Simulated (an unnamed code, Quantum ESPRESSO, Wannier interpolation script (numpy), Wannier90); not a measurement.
# 1T OsCl2 monolayer: Hall conductivities by two programs, part 2 of 2

Aim: run one cell of 1T OsCl2 monolayer through two programs and see how far the Hall conductivities agree.

unnamed code, and Quantum ESPRESSO with Wannier90; PBE, plane waves, spinors with spin–orbit coupling; Wannier interpolation.

So far. Step 7 (Sums over the zone): The model follows the run's bands within 2.16 eV of the Fermi energy to 17 meV r.m.s. and 95 meV at worst, inside the 50 and 400 meV that were set as limits. Step 7 (Sums over the zone): On the meshes from coarse to fine the spin Hall component z:xy at 100 K reads -0.047, -0.047 and -0.047 (hbar/e) e²/h. The value is small.

## Step 8: The state with spin–orbit coupling, Quantum ESPRESSO

Level of this step: PBE plane-wave DFT on spinors with spin-orbit coupling, PseudoDojo norm-conserving fully relativistic potentials (Quantum ESPRESSO).

The second program starts from the same cell and the same pattern of moments (typed as fractions of the valence charge, somewhat larger).

Starting order: parallel moments, majority spin along (0.00, 0.00, 1.00).

Contents of scf.in:

```
&control
  calculation = 'scf', prefix = 'w', outdir = './tmp', pseudo_dir = './pseudo'
/
&system
  ibrav = 0, nat = 3, ntyp = 2
  ecutwfc = 63
  occupations = 'smearing', smearing = 'fd', degauss = 0.003675
  nbnd = 39
  noncolin = .true., lspinorb = .true.
  starting_magnetization(1) = 0.188, angle1(1) = 0.0000, angle2(1) = 0.0000
/
&electrons
  conv_thr = 1e-09, mixing_beta = 0.2, mixing_mode = 'local-TF', electron_maxstep = 100
/
CELL_PARAMETERS angstrom
 3.65156447 0.00000000 0.00000000
 -1.82578223 3.16234759 0.00000000
 0.00000000 0.00000000 15.84000000
ATOMIC_SPECIES
 Os 1.0 Os.upf
 Cl 1.0 Cl.upf
ATOMIC_POSITIONS crystal
 Os 0.00000000 0.00000000 0.50000000
 Cl 0.33333333 0.66666667 0.57352539
 Cl 0.66666667 0.33333333 0.42647461
K_POINTS automatic
 7 7 1 0 0 0
```

Run with:

```console
> OMP_NUM_THREADS=1 mpirun -n 4 pw.x -nk 4 -in scf.in > scf.out
```

The program printed:

```text
[excerpt: banner, timings and solver notes left out]
Program PWSCF v.7.5 starts
     bravais-lattice index     =            0
     lattice parameter (alat)  =       6.9005  a.u.
     unit-cell volume          =    1234.3558 (a.u.)^3
     number of atoms/cell      =            3
     number of atomic types    =            2
     number of electrons       =        30.00
     number of Kohn-Sham states=           39
[...]
Called by *egterg:
     Called by h_psi:
     General routines
     Parallel routines
=------------------------------------------------------------------------------=
   JOB DONE.
=------------------------------------------------------------------------------=
=------------------------------------------------------------------------------=
   JOB DONE.
=------------------------------------------------------------------------------=
[key lines of the parts left out:]
total magnetization       =    -0.00     0.00    -0.00 Bohr mag/cell
!    total energy              =    -268.30269115 Ry
the Fermi energy is     0.9792 ev
convergence has been achieved in  30 iterations
```

Read from the output:

```
Fermi energy           : 0.9792 eV
magnetization          : 0, 0, 0 μB
absolute magnetization : 0 μB
```

The moments are lost.

## Step 9: Non-self-consistent run

This interface needs every point of a uniform mesh, without symmetry, and many empty states for the outer window.

Contents of nscf.in:

```
&control
  calculation = 'nscf', prefix = 'w', outdir = './tmp', pseudo_dir = './pseudo', verbosity = 'low'
/
&system
  ibrav = 0, nat = 3, ntyp = 2
  ecutwfc = 63
  occupations = 'smearing', smearing = 'fd', degauss = 0.003675
  nbnd = 102
  noncolin = .true., lspinorb = .true.
  starting_magnetization(1) = 0.188, angle1(1) = 0.0000, angle2(1) = 0.0000
  nosym = .true., noinv = .true.
/
&electrons
  conv_thr = 1e-09, mixing_beta = 0.2, mixing_mode = 'local-TF', electron_maxstep = 100, diago_full_acc = .true.
/
CELL_PARAMETERS angstrom
 3.65156447 0.00000000 0.00000000
 -1.82578223 3.16234759 0.00000000
 0.00000000 0.00000000 15.84000000
ATOMIC_SPECIES
 Os 1.0 Os.upf
 Cl 1.0 Cl.upf
ATOMIC_POSITIONS crystal
 Os 0.00000000 0.00000000 0.50000000
 Cl 0.33333333 0.66666667 0.57352539
 Cl 0.66666667 0.33333333 0.42647461
K_POINTS crystal
16
 0.0000000000 0.0000000000 0.0000000000 0.06250000
 0.0000000000 0.2500000000 0.0000000000 0.06250000
 0.0000000000 0.5000000000 0.0000000000 0.06250000
 ... (the rest of the uniform mesh)
```

Run with:

```console
> OMP_NUM_THREADS=1 mpirun -n 4 pw.x -nk 4 -in nscf.in > nscf.out
```

The program printed:

```text
[excerpt: banner, timings and solver notes left out]
[banner, memory and clock lines left out]
     bravais-lattice index     =            0
     lattice parameter (alat)  =       6.9005  a.u.
     unit-cell volume          =    1234.3558 (a.u.)^3
     number of atoms/cell      =            3
     number of atomic types    =            2
     number of electrons       =        30.00
     number of Kohn-Sham states=          102
     kinetic-energy cutoff     =      63.0000  Ry
     charge density cutoff     =     252.0000  Ry
[...]
12.3034  12.3034  12.3320  12.3321  12.6838  12.6838  12.7687  12.7687
    13.7920  13.7920  14.0117  14.0118  14.3082  14.3082  14.7591  14.7591
    15.1600  15.1601  15.6059  15.6060  16.0476  16.0476  16.2226  16.2227
    16.5629  16.5630  17.6069  17.6069  18.5551  18.5551  18.7110  18.7110
    19.0674  19.0674  19.5517  19.5517  20.0472  20.0472
     the Fermi energy is     0.9524 ev
     (compare with:     0.9792 eV, computed in scf)
     XML data file, pseudopotentials, collected wavefunctions
```

## Step 10: The interface to Wannier90

Overlaps between neighbouring points give spreads and the position operator; the spin matrices serve the spin current.

Contents of pw2wan.in:

```
&inputpp
  outdir = './tmp', prefix = 'w', seedname = 'w'
  write_mmn = .true., write_amn = .true., write_spn = .true., spn_formatted = .true.
/
```

Run with:

```console
> OMP_NUM_THREADS=1 mpirun -n 4 pw2wannier90.x -in pw2wan.in > pw2wannier90.out
```

The program printed:

```text
[excerpt: banner, timings and solver notes left out]
[banner, memory and clock lines left out]
     Reading nscf_save data
     ./tmp/w.save/
     IMPORTANT: XC functional enforced from input :
     Exchange-correlation= PBE
                           (   1   4   3   4   0   0   0)
     Any further DFT definition will be discarded
     Please, verify this is what you really want
     Reading collected, re-writing distributed wavefunctions
      Spin CASE ( non-collinear )
  Wannier mode is: standalone
  -----------------
  *** Reading nnkp
  -----------------
[...]
0.000000    0.000000    2.168933  2  1  1    1.000000
[... cut ...]
  *** Compute  A projections
  Number of local k points =       16
  AMN calculated
  ---------------
  *** Compute  M
  ---------------
  Number of local k points =       16
  MMN calculated
  ------------------
  *** Compute  Spin
  ------------------
  Number of local k points =       16
  SPIN calculated
  *** Orbital terms are not computed
  *** SHC terms are not computed
  ----------------
  *** Write bands
  ----------------
  *** Plot info is not printed
  *** Parity info is not printed
  ------------
  *** Stop pp
  ------------
     Internal routines:
     Internal routines:
```

## Step 11: Wannier90

The subspace is chosen for smoothness across the zone with the frozen states kept; with no localisation steps the functions are the projections of the trial orbitals on that subspace.

Contents of w.win:

```
num_wann = 28
num_bands = 94
exclude_bands = 1-8
dis_win_max = 18.93
dis_froz_max = 3.23
dis_num_iter = 40
dis_conv_tol = 1e-7
dis_mix_ratio = 0.8
num_iter = 0
conv_tol = 1e-6
conv_window = 4
num_print_cycles = 50
guiding_centres = true
spinors = true
spn_formatted = true
write_u_matrices = true
begin projections
f=0.000000,0.000000,0.500000:s;d
f=0.333333,0.666667,0.573525:s;p
f=0.666667,0.333333,0.426475:s;p
end projections
begin unit_cell_cart
ang
 3.65156447 0.00000000 0.00000000
 -1.82578223 3.16234759 0.00000000
 0.00000000 0.00000000 15.84000000
end unit_cell_cart
begin atoms_frac
Os 0.00000000 0.00000000 0.50000000
Cl 0.33333333 0.66666667 0.57352539
Cl 0.66666667 0.33333333 0.42647461
end atoms_frac
mp_grid = 4 4 1
begin kpoints
 0.0000000000 0.0000000000 0.0000000000
 0.0000000000 0.2500000000 0.0000000000
 0.0000000000 0.5000000000 0.0000000000
 ... (the rest of the uniform mesh)
end kpoints
```

Run with:

```console
> OMP_NUM_THREADS=1 mpirun -n 4 wannier90.x w > wannier90.out
```

The program printed:

```text
[excerpt: banners, tables of k-points and intermediate centres left out]
                                    SYSTEM
                                    ------
                              Lattice Vectors (Ang)
                    a_1     3.651564   0.000000   0.000000
                    a_2    -1.825782   3.162348   0.000000
                    a_3     0.000000   0.000000  15.840000
                   Unit Cell Volume:     182.91266  (Ang^3)
                        Reciprocal-Space Vectors (Ang^-1)
                    b_1     1.720683   0.993437  -0.000000
[...]
 All done: wannier90 exiting
```

This step gave:

* gauge-invariant spread: 28.64 Å²
* diagonal spread: 0.007282 Å²
* off-diagonal spread: 7.487 Å²
* total spread: 36.14 Å²

Interpolated by postw90 (geninterp) along a path through the zone, the model misses the run's bands near the Fermi energy by 18 meV r.m.s. (99 meV at most).

## Step 12: Berry-phase sums

The same sums are made on Wannier90's model.

A script takes Wannier90's subspace and gauge as they are, with no iterations of its own, and reads the exact spin matrices. Pairs of states closer than 0.02 eV are damped in the spin and orbital sums (the key broadening serves the optics alone). Meshes are rounded to multiples of the Wannier mesh, and the results are averaged over the point group, which imposes its zeros and equalities. The cell holds 15.8 Å along the normal, vacuum included. Logs give S/cm of that cell; tables and results give the sheet's conductance, and components with a current or field along the normal have no meaning. The axis is that of the majority spin, which the programs print as a positive magnetization.

Contents of berry.in:

```
seed = w
model = wannier90
reduce_mesh = true
fermi_energy = 0.97370
temperature = 100
threads = 4
meshes = 52 52 1  112 112 1  164 164 1
outer_window = -18.15 18.93
frozen_window = -18.15 3.23
broadening = 0.1
```

Run with:

```console
> python berry.py berry.in
```

The program printed:

```text
Wannier interpolation of Berry-phase quantities

 bands 94, functions 28, k-points 16 (4 4 1), neighbours 8
 states in the outer window: 74 to 92; frozen: 26 to 26
 subspace: Omega_I = 28.6412 A^2 [...]; least singular value of the projections 3.34e-01; [...]; share on the trial orbitals 0.9763
 total spread 36.1353 A^2
   n      centre (A)                     spread (A^2)
   1    0.0000    0.0000    7.9201     2.3021
   2    0.0000    0.0000    7.9201     2.3021
   3    0.0000    0.0000    7.9200     1.2680
   4    0.0000    0.0000    7.9200     1.2680
   5    0.0000    0.0000    7.9200     1.2977
   6    0.0000    0.0000    7.9200     1.2977
[...]
sums are averaged over 24 operations of the point group (12 with time reversal)
 model ready after 1 s

 anomalous Hall conductivity at the Fermi level (S/cm)
   mesh            T = 0: yz          zx          xy    |  T: yz          zx          xy       seconds   points summed
   52   52    1          0.0         0.0         0.0  |         0.0         0.0         0.0       1.1      2704
  112  112    1          0.0         0.0         0.0  |         0.0         0.0         0.0       0.6      1280
  164  164    1          0.0         0.0         0.0  |         0.0         0.0         0.0       1.1      2576
 mesh 52 52 1: spin Hall z:xy x:yz y:zx     -11.9     -11.6     -11.6; orbital     -26.6     -35.8     -34.4; Nernst   0.000   0.000   0.000
 mesh 112 112 1: spin Hall z:xy x:yz y:zx     -11.9     -11.6     -11.6; orbital     -26.6     -35.8     -34.4; Nernst   0.000   0.000   0.000
 mesh 164 164 1: spin Hall z:xy x:yz y:zx     -11.9     -11.6     -11.6; orbital     -26.6     -35.8     -34.4; Nernst   0.000   0.000   0.000
 largest part removed by the averaging on the shifted mesh 52 52 1 (noise of model and mesh): ahc 0, shc 0, ohc 0

 at the Fermi level, T = 100 K: states below 22.000, density of states 0.000 /eV a cell
[...]
plasma energies xx yy zz (eV):    0.000    0.000    0.000
[...]
spin Hall conductivity ((hbar/e) S/cm); rows current, columns field
   x         0.6        0.0        0.0
             0.0       -0.6      -11.6
             0.0       11.6        0.0
   y         0.0       -0.6       11.6
            -0.6        0.0        0.0
           -11.6        0.0        0.0
   z         0.0      -11.9        0.0
            11.9        0.0        0.0
             0.0        0.0        0.0
 orbital (atom-centred) Hall conductivity ((hbar/e) S/cm); rows current, columns field
   x        26.8        0.0        0.0
             0.0      -26.8      -35.8
             0.0       34.4        0.0
   y         0.0      -26.8       35.8
           -26.8        0.0        0.0
           -34.4        0.0        0.0
   z         0.0      -26.6        0.0
            26.6        0.0        0.0
             0.0        0.0        0.0
[...]
done after 3 s
```

Run time: 3.9 s. Hardware: 4 threads; peak memory 0.14 GiB.

The model follows the run's bands within 2.21 eV of the Fermi energy to 18 meV r.m.s. and 99 meV at worst, inside the 50 and 400 meV that were set as limits.

On the meshes from coarse to fine the spin Hall component z:xy at 100 K reads -0.049, -0.049 and -0.049 (hbar/e) e²/h. The value is small.

## Step 13: The two chains compared

Potentials: norm-conserving in the unnamed code, norm-conserving in Quantum ESPRESSO (the same PseudoDojo files). Cutoffs 810 and 857.2 eV, self-consistent meshes 7×7×1 and 7×7×1, smearing 0.05 and 0.05 eV.

```
                                              quantity  unnamed  Quantum ESPRESSO
                spin Hall conductivity ((hbar/e) e²/h)   -0.047            -0.049
miss along the path near the Fermi energy, r.m.s. (eV)  0.01741            0.0182
```

The runs together. Spin Hall conductivity against shift of the Fermi energy, zero at the neutral filling; values in (hbar/e) e²/h:

```
shift of the Fermi energy (eV)  unnamed  Quantum ESPRESSO
                         -1.50  -0.283            -0.473
                         -1.40  -0.687            -0.693
                         -1.35  -0.695            -0.691
                         -1.25  -0.684            -0.683
                         -1.20  -0.684            -0.683
                         -1.10  -0.683            -0.682
                         -1.00  -0.642            -0.618
                         -0.95  -0.583            -0.535
                         -0.85  -0.296             -0.26
                         -0.75  -0.183            -0.157
                         -0.70  -0.125            -0.096
                         -0.60  -0.047            -0.049
                         -0.55  -0.047            -0.049
                         -0.45  -0.047            -0.049
                         -0.35  -0.047            -0.049
                         -0.30  -0.047            -0.049
                         -0.20  -0.047            -0.049
                         -0.10  -0.047            -0.049
                         -0.05  -0.047            -0.049
                          0.00  -0.047            -0.049
                          0.05  -0.047            -0.049
                          0.10  -0.047            -0.049
                          0.20  -0.047            -0.049
                          0.30  -0.047            -0.049
                          0.35  -0.047            -0.049
                          0.45  -0.047            -0.049
                          0.55  -0.047            -0.049
                          0.60  -0.047            -0.049
                          0.70  -0.056            -0.065
                          0.75  -0.061            -0.051
                          0.85   0.257             0.523
                          0.95   0.749             0.729
                          1.00    0.57             0.353
                          1.10  -0.243            -0.348
                          1.20  -0.162            -0.175
                          1.25  -0.024            -0.037
                          1.35   0.032            -0.008
                          1.40       0             -0.04
                          1.50  -0.062            -0.081
```

## Step 14: Outcome

```
spin Hall conductivity, unnamed           : -0.047 (hbar/e) e²/h
spin Hall conductivity, Quantum ESPRESSO  : -0.049 (hbar/e) e²/h
direct gap between filled and empty bands : open
Chern numbers of the planes               : 0
```

In words: At the Fermi energy the spin Hall values are small in both programs, -0.047 and -0.049. All planes carry Chern number 0, so the filled bands give no quantised Hall current. Both models are summed by one script on like meshes, so this tests the states and the Wannier functions, not the sum. The spin operators differ too: projected for the unnamed code, exact for Quantum ESPRESSO. The orbital Hall values in the logs, -0.109 and -0.109, use the same shells but different trial orbitals. Only the intrinsic part is computed; wherever there are carriers, scattering adds side-jump and skew parts of either sign. The typed moments were lost or fell under 0.15 μB, so the values are those of a state taken as non-magnetic.

[Logs and program files are shortened in this print: banners, set-up blocks, solver, clock and traceback lines can be left out without a mark of their own.]

[Logs are printed without paths, hosts, clocks, repeated set-up lines and the standing remarks that a program may print on its own settings, such as how far it seeks lower states.]

[Hosts, paths, dates, database ids (printed as entryN), source tags and the programs' standing remarks are cut or masked in the printed files.]

[Where a cell is said to come from a database of computed structures, the database is the Materials Project.]

[Lattice constants of own cells that a recipe calls measured were typed without a cited source.]
